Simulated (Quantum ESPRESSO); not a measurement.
# Carriers in AlGa7N8 (alloy, x = 0.875, one random ordering in a cell of 16 atoms, cell built by hand)

Aim: where do the bands of AlGa7N8 (alloy, x = 0.875, one random ordering in a cell of 16 atoms, cell built by hand) have their extrema, how heavy are electrons and holes, and what Seebeck coefficient follows?

Method: DFT PBEsol, scalar-relativistic, plane waves, GBRV ultrasoft pseudopotentials, in Quantum ESPRESSO 7.5.

Report form: the programs' logs are mostly left out.

The structure was built from a prototype and need not be the compound's stable phase.

**1. Set-up**

The structure is cubic, space group F-43m (No. 216). Conventional cell: a = 8.970 Å, b = 8.970 Å, c = 8.970 Å, α = 90.00°, β = 90.00°, γ = 90.00°. Nearest to Ga lie 4 N at 1.94 Å. Al has 4 N at 1.94 Å nearest. Nearest to N lie 4 Ga at 1.94 Å. Nearest to N lie 1 Al at 1.94 Å and 3 Ga at 1.94 Å. Farther neighbours and most contacts between anions are not listed.

**2. A first look on a coarse mesh**

A coarse mesh with broad smearing shows cheaply whether there is a gap and how far the cell is from rest. The later settings follow from it.

probe.in reads:

```
 &control
    calculation='scf',
    prefix='x',
    outdir='./tmp',
    pseudo_dir='./pseudo',
    tprnfor=.true.,
    tstress=.true.,
    verbosity='high',
 /
 &system
    ibrav=0,
    nat=16,
    ntyp=3,
    ecutwfc=45.0,
    ecutrho=270.0,
    occupations='smearing',
    smearing='gaussian',
    degauss=0.01,
 /
 &electrons
    conv_thr=1.0d-07,
    mixing_beta=0.7,
    electron_maxstep=100,
 /
ATOMIC_SPECIES
 Ga     69.7230  Ga.upf
 Al     26.9815  Al.upf
 N      14.0070  N.upf
CELL_PARAMETERS angstrom
     0.000000000    4.485000000    4.485000000
     4.485000000    0.000000000    4.485000000
     4.485000000    4.485000000    0.000000000
ATOMIC_POSITIONS crystal
 Ga     0.000000000   0.000000000   0.000000000
 Ga     0.000000000   0.500000000   0.000000000
 Ga     0.500000000   0.500000000   0.000000000
 Ga     0.500000000   0.000000000   0.000000000
 Ga     0.000000000   0.500000000   0.500000000
 Ga     0.000000000   0.000000000   0.500000000
 Ga     0.500000000   0.000000000   0.500000000
 Al     0.500000000   0.500000000   0.500000000
 N      0.875000000   0.375000000   0.875000000
 N      0.875000000   0.875000000   0.875000000
 N      0.375000000   0.875000000   0.875000000
 N      0.375000000   0.375000000   0.875000000
 N      0.875000000   0.875000000   0.375000000
 N      0.875000000   0.375000000   0.375000000
 N      0.375000000   0.375000000   0.375000000
 N      0.375000000   0.875000000   0.375000000
K_POINTS automatic
 4 4 4 0 0 0
```

Started as:

```sh
$ OMP_NUM_THREADS=1 mpirun -n 4 pw.x -nk 4 -in probe.in > probe.out
```

It took 59 s on 4 MPI ranks of Arm Neoverse V1, shared host; peak memory 0.23 GiB.

This step gave:

```
free energy                  : -41812.2469 eV
energy per atom              : -2613.2654 eV
volume per atom              : 11.28 Å³
pressure                     : -0.417 GPa
gap on the ground-state mesh : 1.958 eV
```

Force by atom:

```
atom  x (eV/Å)  y (eV/Å)  z (eV/Å)   size
 Ga1     0.000     0.000     0.000  0.000
 Ga2     0.000     0.037     0.000  0.037
 Ga3     0.000     0.000    -0.037  0.037
 Ga4     0.037     0.000     0.000  0.037
 Ga5    -0.037     0.000     0.000  0.037
 Ga6     0.000     0.000     0.037  0.037
 Ga7     0.000    -0.037     0.000  0.037
 Al8     0.000     0.000     0.000  0.000
  N9    -0.004     0.004    -0.004  0.006
 N10     0.004     0.004     0.004  0.006
 N11     0.004    -0.004    -0.004  0.006
 N12    -0.517    -0.517     0.517  0.895
 N13    -0.004    -0.004     0.004  0.006
 N14     0.517    -0.517    -0.517  0.895
 N15     0.517     0.517     0.517  0.895
 N16    -0.517     0.517    -0.517  0.895
```

The cell starts near rest (-0.4 GPa), and the mesh shows a gap of 1.96 eV.

**3. Relaxing the structure**

Gaps and masses hang on the geometry, which is therefore relaxed at this level first.

relax.in, as its differences from probe.in of step 2:

```diff
@@ -1,3 +1,3 @@
  &control
-    calculation='scf',
+    calculation='vc-relax',
     prefix='x',
@@ -7,3 +7,5 @@
     tstress=.true.,
-    verbosity='high',
+    forc_conv_thr=2.0d-05,
+    etot_conv_thr=1.0d-07,
+    nstep=40,
  /
@@ -15,10 +17,14 @@
     ecutrho=270.0,
-    occupations='smearing',
-    smearing='gaussian',
-    degauss=0.01,
+    occupations='fixed',
+    nbnd=90,
  /
  &electrons
-    conv_thr=1.0d-07,
+    conv_thr=1.0d-11,
     mixing_beta=0.7,
     electron_maxstep=100,
+ /
+ &ions
+ /
+ &cell
+    press_conv_thr=0.1,
  /
@@ -50,2 +56,2 @@
 K_POINTS automatic
- 4 4 4 0 0 0
+ 6 6 6 0 0 0
```

Started as:

```sh
$ OMP_NUM_THREADS=1 mpirun -n 4 pw.x -nk 4 -in relax.in > relax.out
```

Elapsed: 11 min, on 4 MPI ranks; peak memory 0.25 GiB; 44 min of CPU time.

The steps of the relaxation:

```
step  energy less that of the first step (eV)  largest force (eV/Å)  volume (Å³)
   1                                   0.0000                0.8944       180.43
   2                                  -0.0514                0.4828       180.12
   3                                  -0.0714                0.0316       179.94
   4                                  -0.0715                0.0049       180.00
   5                                  -0.0715                0.0019       180.00
   6                                  -0.0715                0.0002       180.00
   7                                  -0.0697                0.0001       180.00
```

```
conventional cell, symmetrised  before  after  change
                         a (Å)   8.970  8.963  -0.1 %
                         b (Å)   8.970  8.963  -0.1 %
                         c (Å)   8.970  8.963  -0.1 %
              volume (Å³/atom)   11.28  11.25  -0.2 %
```

The atoms that moved most (Å, as changes of fractional coordinates times the final cell):

```
atom      dx      dy      dz  length
 N15   0.022   0.022   0.022   0.039
 N16  -0.022   0.022  -0.022   0.039
 N12  -0.022  -0.022   0.022   0.039
 N14   0.022  -0.022  -0.022   0.039
```

This step gave:

```
free energy                  : -41812.3193 eV
energy per atom              : -2613.2700 eV
volume per atom              : 11.25 Å³
pressure                     : -0.005 GPa
gap on the ground-state mesh : 1.984 eV
```

The relaxation ends with a largest force of 1.4e-4 eV/Å.

**4. Ground state**

The self-consistent density of the unstrained cell, on which its band runs build.

scf.in reads:

```
 &control
    calculation='scf',
    prefix='x',
    outdir='./tmp',
    pseudo_dir='./pseudo',
    tprnfor=.true.,
    tstress=.true.,
 /
 &system
    ibrav=0,
    nat=16,
    ntyp=3,
    ecutwfc=45.0,
    ecutrho=270.0,
    occupations='fixed',
    nbnd=90,
 /
 &electrons
    conv_thr=1.0d-12,
    mixing_beta=0.7,
    electron_maxstep=100,
 /
ATOMIC_SPECIES
 Ga     69.7230  Ga.upf
 Al     26.9815  Al.upf
 N      14.0070  N.upf
CELL_PARAMETERS angstrom
     0.000000000    4.481413492    4.481413492
     4.481413492    0.000000000    4.481413492
     4.481413492    4.481413492    0.000000000
ATOMIC_POSITIONS crystal
 Ga     0.000000000   0.000000000   0.000000000
 Ga     0.000278714   0.499721286   0.000278714
 Ga     0.499721286   0.499721286   0.000278714
 Ga     0.499721286   0.000278714   0.000278714
 Ga     0.000278714   0.499721286   0.499721286
 Ga     0.000278714   0.000278714   0.499721286
 Ga     0.499721286   0.000278714   0.499721286
 Al     0.500000000   0.500000000   0.500000000
 N      0.875032459   0.374902624   0.875032459
 N      0.875032459   0.875032459   0.875032459
 N      0.374902624   0.875032459   0.875032459
 N      0.377493671   0.377493671   0.867518986
 N      0.875032459   0.875032459   0.374902624
 N      0.867518986   0.377493671   0.377493671
 N      0.377493671   0.377493671   0.377493671
 N      0.377493671   0.867518986   0.377493671
K_POINTS automatic
 6 6 6 0 0 0
```

Started as:

```sh
$ OMP_NUM_THREADS=1 mpirun -n 4 pw.x -nk 4 -in scf.in > scf.out
```

It took 2.2 min on 4 MPI ranks; peak memory 0.25 GiB; 9 min of CPU time.

At this level the gap is 1.98 eV on the k-mesh of the self-consistent run, which can miss the band edges.

**5. Bands over the whole zone**

A mesh of 8×8×8 points at fixed density shows where the extrema lie and feeds the interpolation.

nscf.in, as its differences from scf.in of step 4:

```diff
@@ -1,3 +1,4 @@
  &control
-    calculation='scf',
+  verbosity = 'high'
+    calculation='nscf',
     prefix='x',
@@ -5,6 +6,5 @@
     pseudo_dir='./pseudo',
-    tprnfor=.true.,
-    tstress=.true.,
  /
  &system
+  nbnd = 110
     ibrav=0,
@@ -15,5 +15,6 @@
     occupations='fixed',
-    nbnd=90,
  /
  &electrons
+  diago_full_acc = .true.
+  diago_thr_init = 1.0d-9
     conv_thr=1.0d-12,
@@ -48,2 +49,2 @@
 K_POINTS automatic
- 6 6 6 0 0 0
+ 8 8 8 0 0 0
```

Started as:

```sh
$ OMP_NUM_THREADS=1 mpirun -n 4 pw.x -nk 4 -in nscf.in > nscf.out
```

Wall time 2.6 min (4 MPI ranks); peak memory 0.17 GiB.

This step gave:

```
gap on the band mesh : 1.984 eV
```

**6. Bands along a path**

Eigenvalues along a path through the zone show the dispersion between the points of the mesh.

A path through the symmetry points, for the eye.

bands.in, as its differences from nscf.in of step 5:

```diff
@@ -2,3 +2,3 @@
   verbosity = 'high'
-    calculation='nscf',
+    calculation='bands',
     prefix='x',
@@ -48,3 +48,12 @@
  N      0.377493671   0.867518986   0.377493671
-K_POINTS automatic
- 8 8 8 0 0 0
+K_POINTS crystal
+ 50
+   0.000000000  0.000000000  0.000000000 1
+  -0.062500000 -0.062500000  0.000000000 1
+  -0.125000000 -0.125000000  0.000000000 1
+  -0.187500000 -0.187500000  0.000000000 1
+  -0.250000000 -0.250000000  0.000000000 1
+  -0.312500000 -0.312500000  0.000000000 1
+  -0.375000000 -0.375000000  0.000000000 1
+  -0.437500000 -0.437500000  0.000000000 1
+      [... 42 more points cut here ...]
```

Started as:

```sh
$ OMP_NUM_THREADS=1 mpirun -n 4 pw.x -nk 4 -in bands.in > bands.out
```

Run time: 4.3 min. Hardware: 4 MPI ranks; peak memory 0.17 GiB; 17 min of CPU time.

The electronic bands at the labelled points (eV, zero at the Fermi or highest occupied level of the dense run; v1 is the highest filled band, c1 the lowest empty one):

```
    point     v4     v3     v2     v1    c1    c2    c3    c4
        Γ  -0.87   0.00   0.00   0.00  1.98  3.24  3.24  3.24
  halfway  -0.98  -0.86  -0.46  -0.46  3.43  3.85  4.48  4.48
        X  -1.04  -1.01  -1.01  -0.87  4.65  4.70  6.09  6.09
  halfway  -1.28  -1.15  -1.10  -0.71  4.76  4.79  6.03  6.13
        U  -1.42  -1.41  -1.32  -0.50  4.98  5.00  5.43  6.06
jump to K  -1.42  -1.41  -1.32  -0.50  4.98  5.00  5.43  6.06
  halfway  -1.15  -1.05  -0.57  -0.10  3.48  4.28  4.32  4.35
        Γ  -0.87   0.00   0.00   0.00  1.98  3.24  3.24  3.24
  halfway  -0.82  -0.82  -0.15  -0.15  3.09  3.98  3.98  3.98
        L  -0.59  -0.59  -0.42  -0.42  4.23  4.34  5.25  5.25
  halfway  -1.26  -1.18  -0.59  -0.49  4.72  4.82  5.37  5.48
        W  -1.15  -0.98  -0.97  -0.97  5.31  5.32  5.42  5.57
  halfway  -1.33  -1.25  -0.91  -0.82  4.87  4.88  5.98  6.09
        X  -1.04  -1.01  -1.01  -0.87  4.65  4.70  6.09  6.09
```

On this path the gap is direct, 1.98 eV, with the valence top at Γ and the conduction bottom at Γ.

**7. Curvature at the band edges**

The curvature is taken from levels at small steps around each extremum, in 13 directions and at two step lengths.

Changes to bands.in since step 6:

```diff
@@ -49,11 +49,11 @@
 K_POINTS crystal
- 50
+ 106
    0.000000000  0.000000000  0.000000000 1
-  -0.062500000 -0.062500000  0.000000000 1
-  -0.125000000 -0.125000000  0.000000000 1
-  -0.187500000 -0.187500000  0.000000000 1
-  -0.250000000 -0.250000000  0.000000000 1
-  -0.312500000 -0.312500000  0.000000000 1
-  -0.375000000 -0.375000000  0.000000000 1
-  -0.437500000 -0.437500000  0.000000000 1
-      [... 42 more points cut here ...]
+   0.000000000  0.005705913  0.005705913 1
+   0.005705913  0.000000000  0.005705913 1
+   0.005705913  0.005705913  0.000000000 1
+   0.004034690  0.004034690  0.008069379 1
+  -0.004034690  0.004034690  0.000000000 1
+   0.004034690  0.008069379  0.004034690 1
+  -0.004034690  0.000000000  0.004034690 1
+      [... 98 more points cut here ...]
```

Elapsed: 8.1 min, on 4 MPI ranks; peak memory 0.17 GiB.

Numbers from this step:

| Property | Result |
| --- | --- |
| gap | 1.984 eV |
| least direct gap at the extrema | 1.984 eV |

Principal masses from central differences at 0.008 and 0.03 1/Å; none where several bands meet, where no mass tensor could be fitted or where the gap at the point is too small for a parabola; 0.04 and 0.08 1/Å away from Γ, extrapolated to zero step, since the plane-wave count jumps with k. Band extrema:

```
      band  point  k1  k2  k3  valleys in the zone  degeneracy  E - E_VBM (eV)  direct gap there (eV)  m1 (m_e)  m2 (m_e)  m3 (m_e)  DOS mass of one valley (m_e)  conductivity mass (m_e)  non-parabolicity (1/eV)
conduction      Γ   0   0   0                    1           1           1.984                  1.984     0.177     0.177     0.177                         0.177                    0.177                        -
   valence      Γ   0   0   0                    1           3               0                  1.984         -         -         -                             -                        -                        -
```

Cartesian directions of the cell. Directional masses, by row:

```
      band  point  branch from the edge  offset from the edge (eV)  m along 100 (m_e)  m along 010 (m_e)  m along 001 (m_e)  m along 110 (m_e)  m along 101 (m_e)  m along 011 (m_e)  m along 111 (m_e)
conduction      Γ                     1                          0              0.177              0.177              0.177              0.177              0.177              0.177              0.177
   valence      Γ                     1                          0               0.94               0.94               0.94               6.66               6.66               6.66                2.2
   valence      Γ                     2                          0               0.94               0.94               0.94              0.939              0.939              0.939                2.2
   valence      Γ                     3                          0              0.182              0.182              0.182              0.156              0.156              0.156              0.149
```

The band alignment (eV, zero at the valence-band maximum):

```
              energy (eV)
conduction Γ         1.98
   valence Γ         0.00
   valence Γ         0.00
   valence Γ         0.00
```

The refined gap is 1.984 eV, within a few meV of the value on the ground-state mesh. The valence top is threefold here, which spin–orbit coupling would split.

(Continued in part 2 of 2.)

[Launcher and loader lines and one remark on files are left out of these logs.]

[Logs are printed without paths, hosts, clocks, repeated set-up lines and the standing remarks that a program may print on its own settings, such as how far it seeks lower states.]

[Hosts, paths, dates, database ids (printed as entryN), source tags and the programs' standing remarks are cut or masked in the printed files.]
